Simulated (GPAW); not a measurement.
## N K-edge XANES of wurtzite (AlN)₁₋ₓ(InN)ₓ at x = 0.75

What does the N K edge look like in wurtzite (AlN)₁₋ₓ(InN)ₓ at x = 0.75?

Method: X-ray absorption from dipole matrix elements to empty bands, plane-wave PAW PBE, in GPAW 26.7.0.

Report form: the programs' logs are mostly left out.

### 1. Starting point

The cell holds 16 atoms: 6 In, 8 N and 2 Al. Its edges and angles: a = 6.873 Å, b = 5.953 Å, c = 5.523 Å, α = 90.0°, β = 90.0°, γ = 90.0°. 16-atom wurtzite cell, 6 of 8 Al sites taken by In at random, lattice constants typed for the ends and interpolated (Vegard).

As a file:

```xyz
16
Lattice="6.8735 0.0000 0.0000 0.0000 5.9526 0.0000 0.0000 0.0000 5.5228" Properties=species:S:1:pos:R:3 pbc="T T T"
In    0.0018    0.0207    5.5072
N     6.8671    1.9725    0.6583
In    0.0211    1.9913    2.7507
N     6.8594    5.9498    3.4317
In    1.7276    2.9492    0.0106
N     1.7277    4.9624    0.6854
In    1.7103    4.9658    2.7796
N     1.7102    2.9669    3.4168
In    3.4432    5.9480    5.5204
N     3.4156    1.9980    0.6720
In    3.4356    1.9777    2.7536
N     3.4151    0.0043    3.4356
Al    5.1570    2.9636    0.0121
N     5.1418    4.9851    0.6863
Al    5.1516    4.9716    2.7532
N     5.1692    2.9832    3.4177
```

### 2. Relaxation

Bond lengths around the absorber set the edge shape, so the atoms are relaxed before any spectrum.

relax.py reads:

```python
import numpy as np
from ase import Atoms
from ase.parallel import parprint, paropen
from gpaw import GPAW, PW, FermiDirac, Mixer, MixerDif, setup_paths
from ase.optimize import BFGS

atoms = Atoms('InNInNInNInNInNInNAlNAlN',
    cell=[[6.8735, 0, 0],
     [0, 5.952626, 0],
     [0, 0, 5.52275]],
    scaled_positions=[[0.000256, 0.003471, 0.997182],
     [0.999065, 0.33137, 0.119193],
     [0.003068, 0.334528, 0.498068],
     [0.997953, 0.999522, 0.621376],
     [0.251343, 0.495451, 0.001922],
     [0.251351, 0.833647, 0.124104],
     [0.248819, 0.834224, 0.503297],
     [0.248807, 0.498412, 0.618683],
     [0.500938, 0.999228, 0.999583],
     [0.496929, 0.335658, 0.12168],
     [0.499835, 0.332239, 0.498599],
     [0.496853, 0.000717, 0.622086],
     [0.750269, 0.497861, 0.002186],
     [0.748064, 0.837464, 0.124274],
     [0.749487, 0.8352, 0.498517],
     [0.752042, 0.501163, 0.618846]],
    pbc=True)
atoms.calc = GPAW(legacy_gpaw=True, mode=PW(500, force_complex_dtype=True), xc='PBE', setups={},
    kpts={'size': (3, 3, 3), 'gamma': True}, occupations=FermiDirac(0.08),
    charge=0, mixer=Mixer(0.1, 5, 50), maxiter=150,
    convergence={'density': 0.0001, 'eigenstates': 1e-6}, txt='relax.txt')
steps = []
opt = BFGS(atoms, logfile='-')
opt.attach(lambda: steps.append([atoms.get_potential_energy(), float(np.linalg.norm(atoms.get_forces(), axis=1).max())]))
done = opt.run(fmax=0.05, steps=30)
out = dict(done=bool(done), steps=steps, frac=atoms.get_scaled_positions().tolist())
import json
with paropen('out.json', 'w') as f:
    json.dump(out, f)
```

Command:

```
$ OMP_NUM_THREADS=1 mpirun -n 4 gpaw python relax.py
```

Wall time 6 min (4 MPI ranks of Arm Neoverse V1, shared host); peak memory 0.34 GiB; 24 min of CPU time.

In 13 steps the energy fell by 2589 meV (energies extrapolated to zero smearing) and the largest force to 0.034 eV/Å. Atom 14 (N; the text counts from 1, the script from 0) is among those that moved most, by 0.30 Å.

### 3. Ground state of the crystal

A plain self-consistent run shows whether there is a gap, which decides the set-up of the core-hole run.

scf.py reads:

```python
import numpy as np
from ase import Atoms
from ase.parallel import parprint, paropen
from gpaw import GPAW, PW, FermiDirac, Mixer, MixerDif, setup_paths
from gpaw.test import gen
setup_paths.insert(0, '.')
gen('N', name='nch1s', xcname='PBE', corehole=(1, 0, 0), write_xml=True)
from gpaw.mpi import world
world.barrier()

atoms = Atoms('InNInNInNInNInNInNAlNAlN',
    cell=[[6.8735, 0, 0],
     [0, 5.952626, 0],
     [0, 0, 5.52275]],
    scaled_positions=[[0.9838842, 0.996047, 0.0003713],
     [0.9737982, 0.3462618, 0.1060995],
     [0.9841738, 0.3377814, 0.5002374],
     [0.9734234, 0.9876664, 0.6061437],
     [0.2498517, 0.4961666, 0.0031508],
     [0.2496372, 0.8431492, 0.1121584],
     [0.2494773, 0.8376327, 0.5032688],
     [0.2499063, 0.4905743, 0.6121197],
     [0.5153066, 0.9960826, 0.0005269],
     [0.5260028, 0.3461542, 0.106245],
     [0.5156524, 0.3376119, 0.5004612],
     [0.5256549, 0.9874147, 0.6063051],
     [0.7498311, 0.5091856, 0.0005741],
     [0.7497162, 0.7963962, 0.1547412],
     [0.749558, 0.8246337, 0.500673],
     [0.7498669, 0.5373266, 0.6546832]],
    pbc=True)
atoms.calc = calc = GPAW(legacy_gpaw=True, mode=PW(500, force_complex_dtype=True), xc='PBE', setups={1: 'nch1s'},
    kpts={'size': (4, 4, 5), 'gamma': True}, occupations=FermiDirac(0.05),
    charge=0, mixer=Mixer(0.1, 5, 50), maxiter=150,
    convergence={'density': 0.0001, 'eigenstates': 1e-6}, txt='scf.txt')
energy = atoms.get_potential_energy() + calc.get_reference_energy()
ef = calc.get_fermi_level()
out = dict(energy=energy, fermi=ef, forces=atoms.get_forces().tolist())
parprint(f'all-electron energy {energy:.4f} eV, Fermi level {ef:.4f} eV')
ev = np.array([[calc.get_eigenvalues(k, s) for k in range(len(calc.get_ibz_k_points()))] for s in range(calc.get_number_of_spins())])
out['homo'], out['lumo'], out['counts'] = ev[ev < ef].max(), ev[ev > ef].min(), sorted(set((ev < ef).sum((0, 2)).tolist()))
out['filled'] = (ev[:, 0] < ef).sum(1).tolist()
import json
with paropen('out.json', 'w') as f:
    json.dump(out, f)
```

Command:

```
$ OMP_NUM_THREADS=1 mpirun -n 4 gpaw python scf.py
```

Wall time 2.5 min (4 MPI ranks); peak memory 0.41 GiB; 10 min of CPU time.

The mesh shows a gap of 0.52 eV. The excited electron is kept all the same, so that all members of the series, with or without a gap, are treated alike.

### 4. Cell without a hole, the energy reference

The photon energy needs a difference of total energies, so the cell and mesh of the coming hole run are first run without a hole.

Changes to scf.py since step 3:

```diff
@@ -32,3 +32,3 @@
 atoms.calc = calc = GPAW(legacy_gpaw=True, mode=PW(500, force_complex_dtype=True), xc='PBE', setups={1: 'nch1s'},
-    kpts={'size': (4, 4, 5), 'gamma': True}, occupations=FermiDirac(0.05),
+    kpts={'size': (3, 3, 3), 'gamma': True}, occupations=FermiDirac(0.02),
     charge=0, mixer=Mixer(0.1, 5, 50), maxiter=150,
```

The job ended after 58 s (4 MPI ranks; peak memory 0.32 GiB; 3.9 min of CPU time).

Reference energy: -985003.774 eV with the cores included.

### 5. Spectrum with XCH, N atom 2

The holes are 5.5 Å apart. In GPAW the data set carries the hole's charge, so charge=0 means a charged cell and charge=-1 a neutral one. The excited electron is kept in the cell, where it fills the lowest empty states and screens the hole. After the field has converged, empty bands are computed with the density fixed and the dipole matrix elements are summed.

The absorber has 1 Al at 1.91 Å, 2 In at 2.17 Å and 1 In at 2.18 Å (distorted tetrahedral).

xas.py reads:

```python
import numpy as np
from ase import Atoms
from ase.parallel import parprint, paropen
from gpaw import GPAW, PW, FermiDirac, Mixer, MixerDif, setup_paths
from gpaw.test import gen
setup_paths.insert(0, '.')
gen('N', name='fch1s', xcname='PBE', corehole=(1, 0, 1), write_xml=True)
from gpaw.mpi import world
world.barrier()

atoms = Atoms('InNInNInNInNInNInNAlNAlN',
    cell=[[6.8735, 0, 0],
     [0, 5.952626, 0],
     [0, 0, 5.52275]],
    scaled_positions=[[0.9838842, 0.996047, 0.0003713],
     [0.9737982, 0.3462618, 0.1060995],
     [0.9841738, 0.3377814, 0.5002374],
     [0.9734234, 0.9876664, 0.6061437],
     [0.2498517, 0.4961666, 0.0031508],
     [0.2496372, 0.8431492, 0.1121584],
     [0.2494773, 0.8376327, 0.5032688],
     [0.2499063, 0.4905743, 0.6121197],
     [0.5153066, 0.9960826, 0.0005269],
     [0.5260028, 0.3461542, 0.106245],
     [0.5156524, 0.3376119, 0.5004612],
     [0.5256549, 0.9874147, 0.6063051],
     [0.7498311, 0.5091856, 0.0005741],
     [0.7497162, 0.7963962, 0.1547412],
     [0.749558, 0.8246337, 0.500673],
     [0.7498669, 0.5373266, 0.6546832]],
    pbc=True)
atoms.calc = calc = GPAW(legacy_gpaw=True, mode=PW(500, force_complex_dtype=True), xc='PBE', setups={1: 'fch1s'},
    kpts={'size': (3, 3, 3), 'gamma': True}, occupations=FermiDirac(0.04),
    charge=-1, mixer=Mixer(0.1, 5, 50), maxiter=150,
    convergence={'density': 0.0001, 'eigenstates': 1e-6}, txt='scf.txt')
energy = atoms.get_potential_energy() + calc.get_reference_energy()
ef = calc.get_fermi_level()
out = dict(energy=energy, fermi=ef, forces=atoms.get_forces().tolist())
parprint(f'all-electron energy {energy:.4f} eV, Fermi level {ef:.4f} eV')
ev = np.array([[calc.get_eigenvalues(k, s) for k in range(len(calc.get_ibz_k_points()))] for s in range(calc.get_number_of_spins())])
out['homo'], out['lumo'], out['counts'] = ev[ev < ef].max(), ev[ev > ef].min(), sorted(set((ev < ef).sum((0, 2)).tolist()))
out['filled'] = (ev[:, 0] < ef).sum(1).tolist()

from ase.units import Ha
from gpaw.xas import dipole_matrix_elements
nb = int(calc.get_number_of_electrons() / 2) + 117
top, nb = nb, nb + 8 + nb // 12
nscf = calc.fixed_density(kpts={'size': (4, 4, 4), 'gamma': True}, nbands=nb,
    convergence={'bands': top, 'eigenstates': 5e-3}, maxiter=60, txt='nscf.txt')
cell = atoms.cell.array
ops = [cell.T @ U.T @ np.linalg.inv(cell.T) for U in nscf.wfs.kd.symmetry.op_scc]
filled = [62]  # bands filled in the ground state, by spin
E = np.arange(-6, 30, 0.1)
fwhm = np.interp(E, [4, 25], [0.9, 3.5])
Y, X, zero, highest = 0, 0, 1e9, 1e9
for spin in range(nscf.get_number_of_spins()):
    wfs = nscf.wfs
    mine = wfs.bd.get_slice()  # this rank's bands
    A = dipole_matrix_elements(wfs.setups[1])
    eps = np.zeros((wfs.kd.nibzkpts, nb))
    d = np.zeros((3, A.shape[1], wfs.kd.nibzkpts, nb), complex)
    for kpt in wfs.kpt_u:
        if kpt.s == spin and 1 in kpt.P_ani:
            eps[kpt.k, mine] = kpt.eps_n * Ha
            d[:, :, kpt.k, mine] = (kpt.weight * wfs.nspins / 2) ** 0.5 * np.inner(A, kpt.P_ani[1])
    world.sum(eps)
    world.sum(d)
    T = np.einsum('amkn,bmkn->abkn', d, d.conj()).real
    T = sum(np.einsum('ai,ijkn,bj->abkn', R, T, R) for R in ops) / len(ops)
    empty = np.ones_like(eps, bool) & (np.arange(nb) >= filled[spin])
    zero, highest = min(zero, eps[empty].min()), min(highest, eps[:, top - 1].min())
    lines = [(eps, T, empty)] if spin == 0 else lines + [(eps, T, empty)]
for eps, T, empty in lines:
    f = np.einsum('aakn->akn', T).reshape(3, -1)
    x = eps.ravel() - zero
    w = np.interp(x, E, fwhm) / 2.35482
    g = np.exp(-0.5 * ((E[:, None] - x) / w) ** 2) / (w * (2 * np.pi) ** 0.5)
    Y = Y + (f * empty.ravel()) @ g.T
    X = X + (f * ~empty.ravel()) @ g.T
out.update(E=E.round(2).tolist(), xas=Y.tolist(), xes=X.tolist(), zero=zero, valid=highest - zero, nk=len(eps), nb=nb)
for i in range(0, len(E), 10):
    parprint(f'{E[i]:7.2f}', *(f'{v:10.3e}' for v in Y[:, i]))
import json
with paropen('out.json', 'w') as f:
    json.dump(out, f)
```

Command:

```
$ OMP_NUM_THREADS=1 mpirun -n 4 gpaw python xas.py
```

Wall time 4 min (4 MPI ranks); peak memory 0.63 GiB; 16 min of CPU time.

The N K spectrum, N atom 2, excited-electron core hole (neutral cell) (energy from the bottom of the conduction band, which holds the excited electron; intensity scaled to a mean of 1 over the first 20 eV):

| E (eV) | isotropic | ε ∥ x | ε ∥ y | ε ∥ z |
| --- | --- | --- | --- | --- |
| -2.0 | 0.00 | 0.00 | 0.00 | 0.00 |
| -1.0 | 0.00 | 0.00 | 0.00 | 0.00 |
| 0.0 | 0.00 | 0.00 | 0.00 | 0.00 |
| 1.0 | 0.09 | 0.14 | 0.09 | 0.06 |
| 2.0 | 0.48 | 0.69 | 0.41 | 0.33 |
| 3.0 | 1.64 | 1.65 | 1.48 | 1.79 |
| 4.0 | 1.98 | 1.77 | 1.99 | 2.16 |
| 5.0 | 2.04 | 1.40 | 2.35 | 2.36 |
| 6.0 | 1.86 | 1.20 | 2.32 | 2.05 |
| 7.0 | 1.39 | 1.26 | 1.29 | 1.61 |
| 8.0 | 1.52 | 1.76 | 1.24 | 1.56 |
| 9.0 | 1.39 | 1.97 | 1.05 | 1.14 |
| 10.0 | 1.09 | 1.42 | 1.09 | 0.74 |
| 11.0 | 0.95 | 1.09 | 1.23 | 0.54 |
| 12.0 | 0.83 | 0.88 | 0.99 | 0.63 |
| 13.0 | 0.68 | 0.61 | 0.64 | 0.78 |
| 14.0 | 0.50 | 0.40 | 0.42 | 0.69 |
| 15.0 | 0.45 | 0.41 | 0.36 | 0.58 |
| 16.0 | 0.51 | 0.54 | 0.41 | 0.60 |
| 17.0 | 0.62 | 0.70 | 0.49 | 0.68 |
| 18.0 | 0.73 | 0.85 | 0.61 | 0.73 |
| 19.0 | 0.80 | 0.94 | 0.77 | 0.68 |
| 20.0 | 0.85 | 0.98 | 0.94 | 0.63 |
| 21.0 | 0.92 | 1.00 | 1.09 | 0.67 |
| 22.0 | 1.00 | 1.02 | 1.17 | 0.81 |
| 23.0 | 1.04 | 1.02 | 1.13 | 0.97 |
| 24.0 | 1.03 | 1.01 | 1.01 | 1.07 |
| 25.0 | 0.97 | 0.97 | 0.89 | 1.05 |
| 26.0 | 0.90 | 0.93 | 0.80 | 0.96 |
| 27.0 | 0.84 | 0.89 | 0.76 | 0.87 |
| 28.0 | 0.79 | 0.85 | 0.73 | 0.80 |
| 29.0 | 0.75 | 0.79 | 0.70 | 0.76 |

Main maxima below 24 eV (height): 3.9 eV (1.98), 5.4 eV (2.13), 8.2 eV (1.54) and 23.2 eV (1.05). A K edge sees empty p states on the absorber.

The total-energy difference is 405.02 eV. One term is added: -7.82 eV, since the hole is spin-paired here and a spin-polarised one costs that much less in the free atom (computed apart). The photon energy is then 397.20 eV. The functional leaves an error of a few eV in such absolute values.

### 6. Cell without a hole, the energy reference

The absorbing element, whose data set is made anew, changes for the next run, so it gets a reference energy of its own.

Changes to scf.py since step 4:

```diff
@@ -6,3 +6,3 @@
 setup_paths.insert(0, '.')
-gen('N', name='nch1s', xcname='PBE', corehole=(1, 0, 0), write_xml=True)
+gen('Al', name='nch1s', xcname='PBE', corehole=(1, 0, 0), write_xml=True)
 from gpaw.mpi import world
@@ -31,3 +31,3 @@
     pbc=True)
-atoms.calc = calc = GPAW(legacy_gpaw=True, mode=PW(500, force_complex_dtype=True), xc='PBE', setups={1: 'nch1s'},
+atoms.calc = calc = GPAW(legacy_gpaw=True, mode=PW(500, force_complex_dtype=True), xc='PBE', setups={12: 'nch1s'},
     kpts={'size': (3, 3, 3), 'gamma': True}, occupations=FermiDirac(0.02),
```

Command:

```
$ OMP_NUM_THREADS=1 mpirun -n 4 gpaw python scf.py
```

Run time: 57 s. Hardware: 4 MPI ranks; peak memory 0.32 GiB; 3.8 min of CPU time.

Reference energy: -985003.774 eV with the cores included.

### 7. Spectrum with XCH, Al atom 13

The holes are 5.5 Å apart. The excited electron is kept in the cell, where it fills the lowest empty states and screens the hole. After the field has converged, empty bands are computed with the density fixed and the dipole matrix elements are summed.

The absorber has 4 N at 1.91 Å (tetrahedral).

Changes to xas.py since step 5:

```diff
@@ -6,3 +6,3 @@
 setup_paths.insert(0, '.')
-gen('N', name='fch1s', xcname='PBE', corehole=(1, 0, 1), write_xml=True)
+gen('Al', name='fch1s', xcname='PBE', corehole=(1, 0, 1), write_xml=True)
 from gpaw.mpi import world
@@ -31,3 +31,3 @@
     pbc=True)
-atoms.calc = calc = GPAW(legacy_gpaw=True, mode=PW(500, force_complex_dtype=True), xc='PBE', setups={1: 'fch1s'},
+atoms.calc = calc = GPAW(legacy_gpaw=True, mode=PW(500, force_complex_dtype=True), xc='PBE', setups={12: 'fch1s'},
     kpts={'size': (3, 3, 3), 'gamma': True}, occupations=FermiDirac(0.04),
@@ -58,3 +58,3 @@
     mine = wfs.bd.get_slice()  # this rank's bands
-    A = dipole_matrix_elements(wfs.setups[1])
+    A = dipole_matrix_elements(wfs.setups[12])
     eps = np.zeros((wfs.kd.nibzkpts, nb))
@@ -62,5 +62,5 @@
     for kpt in wfs.kpt_u:
-        if kpt.s == spin and 1 in kpt.P_ani:
+        if kpt.s == spin and 12 in kpt.P_ani:
             eps[kpt.k, mine] = kpt.eps_n * Ha
-            d[:, :, kpt.k, mine] = (kpt.weight * wfs.nspins / 2) ** 0.5 * np.inner(A, kpt.P_ani[1])
+            d[:, :, kpt.k, mine] = (kpt.weight * wfs.nspins / 2) ** 0.5 * np.inner(A, kpt.P_ani[12])
     world.sum(eps)
```

Command:

```
$ OMP_NUM_THREADS=1 mpirun -n 4 gpaw python xas.py
```

It took 4 min on 4 MPI ranks; peak memory 0.63 GiB.

The Al K spectrum, Al atom 13, excited-electron core hole (neutral cell) (energy from the bottom of the conduction band, which holds the excited electron; intensity scaled to a mean of 1 over the first 20 eV):

| E (eV) | isotropic | ε ∥ x | ε ∥ y | ε ∥ z |
| --- | --- | --- | --- | --- |
| -2.00 | 0.00 | 0.00 | 0.00 | 0.00 |
| -1.25 | 0.00 | 0.00 | 0.00 | 0.00 |
| -0.50 | 0.00 | 0.00 | 0.00 | 0.00 |
| 0.25 | 0.00 | 0.00 | 0.00 | 0.00 |
| 1.00 | 0.01 | 0.00 | 0.01 | 0.01 |
| 1.75 | 0.03 | 0.04 | 0.04 | 0.03 |
| 2.50 | 0.20 | 0.22 | 0.22 | 0.16 |
| 3.25 | 0.62 | 0.70 | 0.61 | 0.54 |
| 4.00 | 0.83 | 0.90 | 0.76 | 0.84 |
| 4.75 | 0.96 | 1.09 | 1.02 | 0.77 |
| 5.50 | 0.98 | 0.82 | 1.14 | 0.98 |
| 6.25 | 1.14 | 0.81 | 1.22 | 1.41 |
| 7.00 | 1.50 | 1.18 | 1.50 | 1.82 |
| 7.75 | 2.05 | 2.21 | 1.86 | 2.07 |
| 8.50 | 2.23 | 2.79 | 2.24 | 1.65 |
| 9.25 | 1.76 | 2.09 | 1.91 | 1.28 |
| 10.00 | 1.21 | 1.23 | 1.22 | 1.17 |
| 10.75 | 1.02 | 0.82 | 0.88 | 1.34 |
| 11.50 | 0.93 | 0.69 | 0.77 | 1.33 |
| 12.25 | 0.78 | 0.60 | 0.73 | 1.02 |
| 13.00 | 0.65 | 0.53 | 0.66 | 0.76 |
| 13.75 | 0.60 | 0.52 | 0.61 | 0.67 |
| 14.50 | 0.69 | 0.63 | 0.69 | 0.74 |
| 15.25 | 0.89 | 0.87 | 0.89 | 0.93 |
| 16.00 | 1.15 | 1.17 | 1.11 | 1.17 |
| 16.75 | 1.33 | 1.44 | 1.27 | 1.28 |
| 17.50 | 1.39 | 1.56 | 1.38 | 1.23 |
| 18.25 | 1.36 | 1.48 | 1.44 | 1.16 |
| 19.00 | 1.29 | 1.27 | 1.45 | 1.15 |
| 19.75 | 1.21 | 1.10 | 1.37 | 1.17 |
| 20.50 | 1.11 | 1.01 | 1.21 | 1.12 |
| 21.25 | 0.99 | 0.94 | 1.03 | 1.01 |
| 22.00 | 0.87 | 0.87 | 0.86 | 0.88 |
| 22.75 | 0.77 | 0.81 | 0.72 | 0.79 |
| 23.50 | 0.70 | 0.75 | 0.61 | 0.73 |
| 24.25 | 0.64 | 0.70 | 0.54 | 0.68 |
| 25.00 | 0.59 | 0.64 | 0.48 | 0.63 |
| 25.75 | 0.54 | 0.60 | 0.46 | 0.58 |
| 26.50 | 0.51 | 0.56 | 0.45 | 0.53 |
| 27.25 | 0.49 | 0.52 | 0.47 | 0.49 |
| 28.00 | 0.48 | 0.49 | 0.50 | 0.45 |
| 28.75 | 0.47 | 0.45 | 0.52 | 0.43 |

Main maxima below 24 eV (height): 8.3 eV (2.24) and 17.5 eV (1.39). 

The total-energy difference is 1571.87 eV. One term is added: -13.99 eV, since the hole is spin-paired here and a spin-polarised one costs that much less in the free atom (computed apart). The photon energy is then 1557.88 eV. The tabulated edge of the element is 1559 eV. The functional leaves an error of a few eV in such absolute values.

### 8. Results

```
absorber and edge                               : N K, atom 2 of the ground-state input (counted from 1)
surroundings                                    : 1 Al at 1.91 Å, 2 In at 2.17 Å and 1 In at 2.18 Å (distorted tetrahedral)
highest intensity below 16 eV                   : 5.4 eV above the zero, height 2.13
photon energy of the zero, with the added terms : 397.2 eV (raw 405.0 eV; uncertain by a few eV)
```

The N K edge of atom 2, with 1 Al at 1.91 Å, 2 In at 2.17 Å and 1 In at 2.18 Å (distorted tetrahedral), has its highest intensity of the first 16 eV at 5.4 eV above the zero, near 403 eV in photon energy (uncertain by a few eV), 2.1 times the mean level of the first 20 eV (Gaussian full width 0.9 eV up to 4 eV, rising linearly to 3.5 eV at 25 eV). At the N K edge of atom 2 polarisation matters most near 5.6 eV, where the curves differ by 1.3 on this scale. The holes are only 5.5 Å apart, so the shape is probably not converged with cell size; no larger cell was run here. The mesh is coarse (0.28 Å⁻¹ between points), so small maxima may be mesh ripples.

[Logs are printed without paths, hosts, clocks, repeated set-up lines and the standing remarks that a program may print on its own settings, such as how far it seeks lower states.]

[Hosts, paths, dates, database ids (printed as entryN), source tags and the programs' standing remarks are cut or masked in the printed files.]

[Lists of maxima count a maximum above −3 eV only where it reaches 4 % of the highest in the window and stands out from its surroundings by 2 % of it (1.5 % where it reaches 55 %); shoulders and weaker maxima are passed over, and of the rest the first, up to two pre-edge ones and the few strongest are named.]
